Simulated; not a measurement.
**Y2CF2 (MXene monolayer): the gap up the ladder of methods**

Aim: the gap of Y2CF2 (MXene monolayer) at several levels of theory on one structure, with the time that each takes.

Method: density functionals, hybrids and G0W0, plane waves, PAW.

## Step 1: Starting point

The cell holds 5 atoms: 1 C, 2 Y and 2 F. Cell: a = 3.555 Å, b = 3.555 Å, c = 33.400 Å, α = 90.0°, β = 90.0°, γ = 120.0°. It derives from C1F2Y2. Vacuum lies along c.

The structure was relaxed with PBE-D3(BJ). The runs that relaxed it are not among those shown. The default PAW set here is soft_2. Its files were made with PBE. The Coulomb interaction is cut off across the vacuum.

## Step 2: PBE on the 6×6×1 mesh

Levels along a band path and on the mesh show where this functional puts the band edges.

This step: DFT, PBE, plane waves, PAW.

File input.yaml:

```yaml
crystal:
  lattice:
    - [3.5545917742, 0.0, 0.0]
    - [-1.7772958871, 3.0783667766, 0.0]
    - [0.0, 0.0, 33.4]
  atoms:
    - { symbol: C, position: [0.0, 0.0, 0.5] }
    - { symbol: "Y", position: [0.3333333333, 0.6666666667, 0.5410538645] }
    - { symbol: "Y", position: [0.6666666667, 0.3333333333, 0.4589461355] }
    - { symbol: F, position: [0.6666666667, 0.3333333333, 0.5762566794] }
    - { symbol: F, position: [0.3333333333, 0.6666666667, 0.4237433206] }
  periodic: [true, true, false]
kpoints:
  mp_grid: { grid: [6, 6, 1] }
  band_path:
    path:
      - [0, 0, 0]
      - [0.5, 0, 0]
      - [0.3333333333333, 0.3333333333333, 0]
      - [0, 0, 0]
    npoints: 10
hamiltonian:
  xc: pbe
scf:
  occupations: { method: fermi_dirac, width: 0.02 }
  n_extra_bands: 5
output:
  eigenvalues: true
  forces: true
  stress: true
  write_density: true
  write_potential: true
  elf: true
  volumetric_format: npy
```

Launch:

```
dft run input.yaml --threads 4 --pin off --max-ram 17510MiB --backend cpu --events-out ev --progress --plain --runs-dir out
```

Numbers of over 12 decimals in the logs are rounded to 6 here.

The program printed:

```text
scf.n_extra_bands = 5 over 20 filled bands (N_el = 40.0): the run solves 25 bands
Engine: dft, aarch64-unknown-linux-gnu
Pseudopotentials: kind: paw
Pseudopotential: C, paw, valence charge 4, recommended cutoff 420 eV (normal), C.paw
Pseudopotential: Y, paw, valence charge 11, recommended cutoff 420 eV (normal), Y.paw
Pseudopotential: F, paw, valence charge 7, recommended cutoff 420 eV (normal), F.paw
Functional definition: PBE
  parameter kappa = 0.804
  parameter beta = 0.066725
  exchange = pbe_x(kappa = kappa, mu = beta*pi^2/3)
  correlation = pbe_c(beta = beta)
Crystal: 5 atoms, lattice volume = 365.474 Å³
Basis set: ecut = 420 eV, 7053 PW (Γ), exchange–correlation on 48×48×450 points (8 copies of the dense FFT grid, shifted against one another)
Bands: 25, of which v1, the nominal top of the filled ones, is band 20 counted from 1 (19 counted from 0)
Symmetry: 12 space group operations
Space group: P-3m1 (ITA 164), of the structure as read, at distance tolerance 7.1e-5 Å
k-points: 7 of 36
Non-local potential: C, projectors of the file, l = 0: 2, l = 1: 2, l = 2: 1
Non-local potential: Y, projectors of the file, l = 0: 3, l = 1: 2, l = 2: 2, l = 3: 1
Non-local potential: F, projectors of the file, l = 0: 2, l = 1: 2, l = 2: 1
PAW form: soft (Blöchl's): semilocal exchange-correlation on the pseudo side does not see the compensation charge
PAW one-centre angular grid: C, 110 points (default); XC on 64 Gauss nodes
PAW one-centre angular grid: Y, 590 points (default); XC on 64 Gauss nodes
PAW one-centre angular grid: F, 110 points (default); XC on 64 Gauss nodes
Initial density: superposition of atomic densities (neutral atoms: chi_scale 0, normalization atom), corrected by the library's trained network
Initial wavefunctions: pseudopotential atomic-orbital guess
Functional: x = pbe(κ = 0.804, μ = 0.219515), c = pbe(β = 0.066725)
SCF iter   1: F=—  HF=-9571.437868 eV  |F-HF|=—  |Δ(HF+E_count)|=         —  Δρ=2.20e-3  dr2=1.70e-2  ethr=1.77e-3  ⟨swp⟩=10.3  Hψ=1192  notcnv=0
preconditioner: auto → Resta (q_TF=auto, 1.887 Å⁻¹)  ε∞=1.6  [insulator: Δε(μ)=1.071 eV  Ē_g=14.664 eV  σ=0.020 eV  W_gap=1.00  n_scr=20 (ndim 8)  ℏωp=11.0 eV  f_vac=0.768  D(μ)=0.00/eV (n_scr^D=0)  ε∞_Penn≈1.6  vacuum switching on, ρ_ref=1.6e-2 e/Å³]
SCF iter   2: F=—  HF=-9571.434383 eV  |F-HF|=—  |Δ(HF+E_count)|=   3.48e-3  Δρ=1.11e-3  dr2=5.01e-3  ethr=4.24e-5  ⟨swp⟩=4.7  Hψ=448  notcnv=0  defer=6
SCF iter   3: F=—  HF=-9571.434005 eV  |F-HF|=—  |Δ(HF+E_count)|=   3.77e-4  Δρ=7.07e-4  dr2=2.30e-3  ethr=1.25e-5  ⟨swp⟩=2.1  Hψ=267  notcnv=0  defer=6
SCF iter   4: F=—  HF=-9571.433624 eV  |F-HF|=—  |Δ(HF+E_count)|=   3.81e-4  Δρ=1.26e-4  dr2=4.27e-5  ethr=5.76e-6  ⟨swp⟩=3.0  Hψ=337  notcnv=0  defer=6
SCF iter   5: F=—  HF=-9571.433515 eV  |F-HF|=—  |Δ(HF+E_count)|=   1.09e-4  Δρ=6.85e-5  dr2=1.23e-5  ethr=1.07e-7  ⟨swp⟩=2.9  Hψ=365  notcnv=0  defer=6
SCF iter   6: F=—  HF=-9571.433518 eV  |F-HF|=—  |Δ(HF+E_count)|=   2.92e-6  Δρ=2.39e-5  dr2=1.14e-6  ethr=3.07e-8  ⟨swp⟩=3.6  Hψ=387  notcnv=0  defer=6
SCF iter   7: F=—  HF=-9571.433520 eV  |F-HF|=—  |Δ(HF+E_count)|=   1.75e-6  Δρ=5.25e-6  dr2=1.06e-7  ethr=2.86e-9  ⟨swp⟩=3.0  Hψ=354  notcnv=0  defer=6
SCF iter   8: F=-9571.433520 eV  HF=-9571.433520 eV  |F-HF|=2.36e-8  |Δ(HF+E_count)|=   6.82e-8  Δρ=3.53e-6  dr2=3.74e-8  ethr=2.50e-10  ⟨swp⟩=22.0  Hψ=1871  notcnv=0
SCF 1 converged in 8 iterations: F = -9571.433520 eV  dr2 = 3.74e-8
[...]
NSCF: frozen V_eff on 31 k-points
WARN: The output density's exchange-correlation potential varies sharply where the density is thin. Do not read a vacuum level from v_tot or v_xc, or from such a field of the output density. On a cell that repeats whose density bears no net charge and no dipole along the vacuum's axis use v_es (v_loc + v_h of the components); under efield.dipole_correction with no amplitude use v_es + v_field, which holds any externa [...]
SCF converged after 8 iterations
Free energy (F): -9571.433520 eV
Harris-Foulkes:  -9571.433520 eV  (|F-HF|=2.36e-8)
Internal energy: -9571.433520 eV  (E = F + TS)
E sigma→0 (E₀):  -9571.433520 eV
Fermi energy:    -3.726457 eV
--- Per-component energies (eV) ---
  E_band       = -781.455573
  E_kinetic    = 1114.407348
  E_local      = -84269.656698  (includes V_loc(G=0)·N_el)
  E_nonlocal   = 272.406781
  E_hartree    = 41506.154999
  E_xc         = -557.741527
  E_vxc        = -666.693042  (∫ρ·V_xc dr)
  E_paw        = -6150.191831  (= ΣΔE_a)
  E_vpaw       = -244.234588  (= ΣTr[D̂ρ^β])
  E_aug_tail   = 0.004140  (compensation charges beyond the density's cutoff)
  E_ewald      = 38513.183269
  E_smearing   = -0.000000  (= −TS)
  E_closure    = -0.000000  (closes the sum)
  Σ components = -9571.433520   (vs F -9571.433520, Δ=0.00e0)
--- Forces (eV/Å), atoms counted from 1 ---
  atom   1  C      0.00000000    -0.00000000     0.00000000
  atom   2  Y      0.00000000    -0.00000000     0.03271082
  atom   3  Y      0.00000000     0.00000000    -0.03271082
  atom   4  F     -0.00000000    -0.00000000     0.02861566
  atom   5  F     -0.00000000     0.00000000    -0.02861566
  max |Σ_I F_I| component: 9.25e-18 eV/Å
--- 2D stress c σ (N/m, compression-positive) ---
        1.191875       0.000000       0.000000
       -0.000000       1.191875       0.000000
        0.000000       0.000000       0.000000
  P = ½ c Tr σ = 1.1919 N/m
--- Band table (eV; the first three rows and the last of 7) ---
  k-point 0: bands = [... 16 lower, -9.8753, -5.7819, -4.2782, -4.2782, -1.4489 (-1.4489°), -1.2826, -1.1060, -1.1060, ... 1 higher]
  k-point 1: bands = [... 16 lower, -9.7822, -5.4891, -4.9437, -4.3607, -1.8944, -1.1502 (-1.1502°), -0.8653, -0.6843, ... 1 higher]
  k-point 2: bands = [... 16 lower, -9.8803, -5.6837, -5.0486, -4.4366, -2.8112, -0.4437, 0.1353 (0.1354°), 0.2582, ... 1 higher]
  k-point 6: bands = [... 16 lower, -9.8062, -5.5146, -5.5146, -4.9005, -1.2727, -0.2888, -0.2888, 0.3844, ... 1 higher]
  ° read free of the cell's end (the report's vacuum.weakly_bound_levels)
```

Run time: 3.4 s. Hardware: 4 threads of Arm Neoverse V1, shared host; peak memory 0.65 GiB; 13 s of CPU time.

Numbers from this step:

```yaml
filled_bands: 20
gap: 1.111 eV
valence_top_at: Γ
conduction_bottom_at: M
least_direct_gap: 1.277 eV
cell_height: 33.4 Å
thickness_between_outer_atoms: 5.094 Å
ionisation_potential_top_face: 4.278 eV
electron_affinity_top_face: 3.168 eV
```

Over mesh and path the gap is 1.111 eV, from k = Γ to k = (0.500, 0.000, 0.000). The least direct gap found is 1.277 eV, at k = (0.500, 0.000, 0.000). The program's warnings for this run: xc potential rough in thin density.

## Step 3: PBE+SOC on the 6×6×1 mesh

This run has two-component orbitals with spin-orbit coupling.

This step: DFT, PBE with spin-orbit coupling, plane waves, PAW.

input.yaml, the sections that differ from step 2:

```yaml
kpoints:
  mp_grid: { grid: [6, 6, 1] }
  band_path:
    path: [[0.0, 0.0, 0.0], [0.5, 0.0, 0.0], [0.3333333333, 0.3333333333, 0.0]]
    npoints: 1
scf:
  occupations: { method: fermi_dirac, width: 0.02 }
  n_extra_bands: 10
magnetization:
  noncollinear: true
  spin_orbit: true
output:
  eigenvalues: true
  forces: true
  stress: true
# crystal, hamiltonian: as in step 2
```

The program printed:

```text
[...]
non-collinear run that drives no moment, with spin-orbit: no starting moment large enough to seed its density (crystal.atoms[].spin), no starting occupations that ask for one, no magnetisation constraint and no magnetic field, so the semilocal B_xc is pinned to zero
Crystal: 5 atoms, lattice volume = 365.474 Å³
Basis set: ecut = 420 eV, 7053 PW (Γ), exchange–correlation on 48×48×450 points (8 copies of the dense FFT grid, shifted against one another)
Bands: 50, of which v1, the nominal top of the filled ones, is band 40 counted from 1 (39 counted from 0)
Symmetry: 12 space group operations + 12 with time reversal
[...]
k-points: 7 of 36
Projection manifold: j_resolved (fully-relativistic pseudo-atomic orbitals)
[...]
atom   3  Y      0.00000000     0.00000000    -0.03152139
  atom   4  F      0.00000000    -0.00000000     0.02884826
  atom   5  F     -0.00000000     0.00000000    -0.02884826
  max |Σ_I F_I| component: 6.94e-18 eV/Å
--- 2D stress c σ (N/m, compression-positive) ---
        1.189348       0.000000       0.000000
       -0.000000       1.189348       0.000000
        0.000000       0.000000       0.000000
  P = ½ c Tr σ = 1.1893 N/m
--- Band table (eV; the first three rows and the last of 7) ---
  k-point 0: bands = [... 36 lower, -4.2804, -4.2804, -4.2738, -4.2738, -1.4489 (-1.4489°), -1.4489 (-1.4489°), -1.2825, -1.2825, ... 6 higher]
  k-point 1: bands = [... 36 lower, -4.9426, -4.9426, -4.3595, -4.3595, -1.8932, -1.8932, -1.1509 (-1.1509°), -1.1509 (-1.1509°), ... 6 higher]
  k-point 2: bands = [... 36 lower, -5.0477, -5.0477, -4.4344, -4.4344, -2.8099, -2.8099, -0.4443, -0.4443, ... 6 higher]
  k-point 6: bands = [... 36 lower, -5.4949, -5.4949, -4.8983, -4.8983, -1.2717, -1.2717, -0.2990, -0.2990, ... 6 higher]
  ° read free of the cell's end (the report's vacuum.weakly_bound_levels)
[key lines of the parts left out:]
SCF converged after 9 iterations
Magnetization: |M| = 0.0000 μB,  M = (+0.0000, +0.0000, +0.0000) μB
Free energy (F): -9572.887907 eV
Fermi energy:    -3.725096 eV
```

It took 13 s on 4 threads; peak memory 1.4 GiB; 51 s of CPU time.

Numbers from this step:

| Item | Value |
| --- | --- |
| gap | 1.108 eV |
| valence top at | Γ |
| conduction bottom at | M |
| least direct gap | 1.275 eV |
| cell height | 33.4 Å |
| thickness between outer atoms | 5.094 Å |
| ionisation potential (top face) | 4.274 eV |
| electron affinity (top face) | 3.166 eV |

Over mesh and listed points the gap is 1.108 eV, from k = Γ to k = (0.500, 0.000, 0.000). The least direct gap found is 1.275 eV, at k = (0.500, 0.000, 0.000). PBE+SOC against PBE: 1.108 − 1.111 = −0.003 eV, with the same mesh, set of files (read in its fully relativistic form for the spin-orbit run) and cutoff, and both edges at the same k points. The spin-orbit run sees mesh and listed points alone, so its gap is an upper bound: the coupling can move an edge off these points, and the change over the zone, its sign included where it is small, is not known.

## Step 4: HSE06 on the 6×6×1 mesh

HSE06 mixes in a quarter of exact exchange at short range.

This step: DFT, HSE06, plane waves, PAW.

Edit input.yaml of step 3 so:

```diff
@@ -18,12 +18,7 @@
 hamiltonian:
-  xc: pbe
+  xc: hse06
 scf:
-  occupations: { method: fermi_dirac, width: 0.02 }
-  n_extra_bands: 10
-magnetization:
-  noncollinear: true
-  spin_orbit: true
+  occupations: { method: fixed }
+  n_extra_bands: 5
 output:
   eigenvalues: true
-  forces: true
-  stress: true
```

The program printed:

```text
[...]
davidson cushion auto → on  (no smearing: the cushion is to keep the highest requested band from converging to the state above it; pin scf.eigensolver.cushion to override)
Crystal: 5 atoms, lattice volume = 365.474 Å³
Basis set: ecut = 420 eV, 7053 PW (Γ)
Bands: 25, of which v1, the nominal top of the filled ones, is band 20 counted from 1 (19 counted from 0)
Symmetry: 12 space group operations
[...]
k-points: 7 of 36
[...]
k-point 0: bands = [... 16 lower, -11.4120, -6.3565, -4.6427, -4.6427, -1.0844, -0.9241, -0.4584, -0.4504, ... 1 higher]
  k-point 1: bands = [... 16 lower, -11.3173, -6.0480, -5.3738, -4.7330, -1.3477, -0.7287, -0.4945, -0.0972, ... 1 higher]
  k-point 2: bands = [... 16 lower, -11.4472, -6.2571, -5.5758, -4.8315, -2.3529, 0.1052, 0.6327, 0.8723, ... 1 higher]
  k-point 6: bands = [... 16 lower, -11.3773, -6.0721, -6.0721, -5.4004, -0.6669, 0.4070, 0.4070, 1.1122, ... 1 higher]
  the weakly bound empty levels are not read free of the cell's end (exact_exchange)
[key lines of the parts left out:]
Free energy (F): -9576.275552 eV
Fermi energy:    -4.642673 eV
```

Run time: 74 s. Hardware: 4 threads; peak memory 5.3 GiB.

Numbers from this step:

| Quantity | Value |
| --- | --- |
| gap | 1.896 eV |
| valence top at | Γ |
| conduction bottom at | M |
| least direct gap | 2.106 eV |
| ionisation potential (top face) | 4.643 eV |
| electron affinity (top face) | 2.746 eV |
| exact-exchange fraction | 0.25 |

Over mesh and listed points the gap is 1.896 eV, from k = Γ to k = (0.500, 0.000, 0.000). The least direct gap found is 2.106 eV, at k = (0.500, 0.000, 0.000). HSE06 against PBE: 1.896 − 1.111 = +0.785 eV, with the same mesh, files and cutoff, and both edges at the same k points.

## Step 5: G0W0@PBE, 6×6×1 mesh, 293 empty bands, screening to 50 eV

G0W0 replaces the xc potential by a self-energy built once from the orbitals of the start. Levels are corrected in the window of bands that the input names, at points of the mesh.

This step: G0W0 on PBE, plane waves, PAW.

Edit input.yaml of step 4 so:

```diff
@@ -14,11 +14,12 @@
   mp_grid: { grid: [6, 6, 1] }
-  band_path:
-    path: [[0.0, 0.0, 0.0], [0.5, 0.0, 0.0], [0.3333333333, 0.3333333333, 0.0]]
-    npoints: 1
 hamiltonian:
-  xc: hse06
+  xc: pbe
 scf:
   occupations: { method: fixed }
-  n_extra_bands: 5
-output:
-  eigenvalues: true
+  convergence: { dr2_threshold: 1.0e-10 }
+gw:
+  n_empty_bands: 293
+  ecut_chi: 50.0
+  qp_bands: [v2, c2]
+  qp_kpoints: band_edges
+  screening: { model: contour_deformation }
```

The program printed:

```text
[...]
Crystal: 5 atoms, lattice volume = 365.474 Å³
Basis set: ecut = 420 eV, 7053 PW (Γ)
Bands: 25, of which v1, the nominal top of the filled ones, is band 20 counted from 1 (19 counted from 0)
Symmetry: 12 space group operations
[...]
k-points: 7 of 36
[...]
1    22     -1.1492    -5.1762    -3.3258    -9.1057  0.7557    -0.5173    -0.5456  root
[...]
6    19     -5.5144   -16.9221     2.4701   -14.1913  0.6591    -5.7808    -5.7751  root
     6    20     -4.9003   -16.7489     2.2420   -14.2571  0.6843    -5.1546    -5.1501  root
     6    21     -1.2726    -8.5919    -4.5121   -13.9268  0.6932    -0.3667    -0.4499  root
     6    22     -0.2886    -8.7291    -4.7345   -14.4152  0.6620     0.6763     0.6629  root
[key lines of the parts left out:]
SCF converged after 11 iterations
Free energy (F): -9571.433759 eV
Fermi energy:    -4.278027 eV
```

Wall time 73 s (4 threads); peak memory 1.9 GiB; 4.7 min of CPU time.

Numbers from this step:

| Item | Value |
| --- | --- |
| bands summed | 313 |
| plane waves in the screening matrix | 279 |
| G0W0 gap over the corrected points | 1.961 eV |
| k of the valence top | 0, 0, 0 |
| k of the conduction bottom | 0, -0.5, 0 |
| starting gap on the mesh | 1.111 eV |
| Z at the valence top | 0.6921 |
| Z at the conduction bottom | 0.7224 |
| least direct G0W0 gap over the corrected points | 2.144 eV |

Over all 7 irreducible mesh points the G0W0 gap is 1.961 eV, from k = Γ to k = (0.000, -0.500, 0.000). The PBE gap of this run on the mesh is 1.111 eV. The two states that bound the G0W0 gap lie that far apart at the start, so the correction of the gap is 1.961 − 1.111 = +0.850 eV.

## Step 6: All levels together

Each gap is the least one over the points named; times are wall times on shared hosts, not benchmarks. A G0W0 time includes the run's own self-consistent start. Runs with listed points see these and the mesh alone, so an edge that moves elsewhere is missed. Rows marked * are further runs, not shown as steps, whose inputs differ from the G0W0 step on the same start in the columns given; solver thresholds can differ too. Rows marked ? have an edge level that the program doubts. Symmetry makes (0.500, 0.000, 0.000) and (0.000, -0.500, 0.000) one point.

| level | mesh | files, cutoff | bands summed, screening | points | gap (eV) | valence top | conduction bottom | least direct gap (eV) | time |
| --- | --- | --- | --- | --- | --- | --- | --- | --- | --- |
| PBE | 6×6×1 | soft_2 PAW, 420 eV | - | mesh and path | 1.111 | Γ | (0.500, 0.000, 0.000) | 1.277 | 3.4 s |
| PBE+SOC | 6×6×1 | soft_2 PAW, 420 eV | - | mesh and listed points | 1.108 | Γ | (0.500, 0.000, 0.000) | 1.275 | 13 s |
| HSE06 | 6×6×1 | soft_2 PAW, 420 eV | - | mesh and listed points | 1.896 | Γ | (0.500, 0.000, 0.000) | 2.106 | 74 s |
| G0W0@PBE*? | 6×6×1 | soft_2 PAW, 420 eV | 142, 28 eV | all 7 irreducible mesh points | 1.856 | Γ | (0.000, -0.500, 0.000) | 2.014 | 26 s |
| G0W0@PBE | 6×6×1 | soft_2 PAW, 420 eV | 313, 50 eV | all 7 irreducible mesh points | 1.961 | Γ | (0.000, -0.500, 0.000) | 2.144 | 73 s |

## Step 7: Outcome

- PBE, over mesh and path: 1.111 eV
- PBE+SOC, over mesh and listed points: 1.108 eV
- HSE06, over mesh and listed points: 1.896 eV
- G0W0@PBE (313 bands, 6×6×1), over all 7 irreducible mesh points: 1.961 eV
- known limits: finite bands, screening cutoff and k mesh; no spin-orbit coupling in G0W0; screening cutoff under 40 eV in some runs

The rows run from 1.108 eV (PBE+SOC) to 1.961 eV (G0W0@PBE (313 bands, 6×6×1)). They differ in bands and screening cutoff of G0W0 and the points over which the gap was sought as well as in level, so only pairs that share these are like for like. PBE+SOC against PBE: 1.108 − 1.111 = −0.003 eV, with the same mesh, set of files (read in its fully relativistic form for the spin-orbit run) and cutoff, and both edges at the same k points. The spin-orbit run sees mesh and listed points alone, so its gap is an upper bound: the coupling can move an edge off these points, and the change over the zone, its sign included where it is small, is not known. HSE06 against PBE: 1.896 − 1.111 = +0.785 eV, with the same mesh, files and cutoff, and both edges at the same k points. G0W0@PBE (313 bands, 6×6×1) moves the gap of its own start on the mesh by 1.961 − 1.111 = +0.850 eV, between the same two levels. Both edges that PBE shows over mesh and path lie at k points where levels were corrected. Levels at other points were not corrected, so a lower G0W0 gap elsewhere in the zone is not ruled out. What spin-orbit coupling does to the G0W0 levels was not computed, so no sum with the G0W0 gap is formed. For G0W0@PBE: from 142 bands and 28 eV to 313 bands and 50 eV the gap moves by 1.961 − 1.856 = +0.105 eV; bands and screening cutoff rise together, so their parts are not told apart. Two runs can't test a law of convergence, so the limit is not known. The G0W0 runs are scalar-relativistic. No pair of G0W0 runs that differ in the mesh alone is shown (6×6×1 is a supercell whose nearest images lie 21 Å apart), so the error from the mesh is not known here. G0W0 is shown with one set of atomic data (soft_2 PAW), so the error from the files is not known here. A screening cutoff under 40 eV is crude: G0W0@PBE with 142 bands at 28 eV.

[Paths, hosts, dates, memory and timing lines, banners, echoed tables and standing remarks are left out of the program output.]

[Logs are printed without paths, hosts, clocks, repeated set-up lines and the standing remarks that a program may print on its own settings, such as how far it seeks lower states.]

[Runs of the session that timed out or met a known fault of the program may be left out.]

[Cells called generated may have been cut or substituted from an entry of the Crystallography Open Database or the Materials Project.]

[Hosts, paths, dates, database ids (printed as entryN), source tags and the programs' standing remarks are cut or masked in the printed files.]
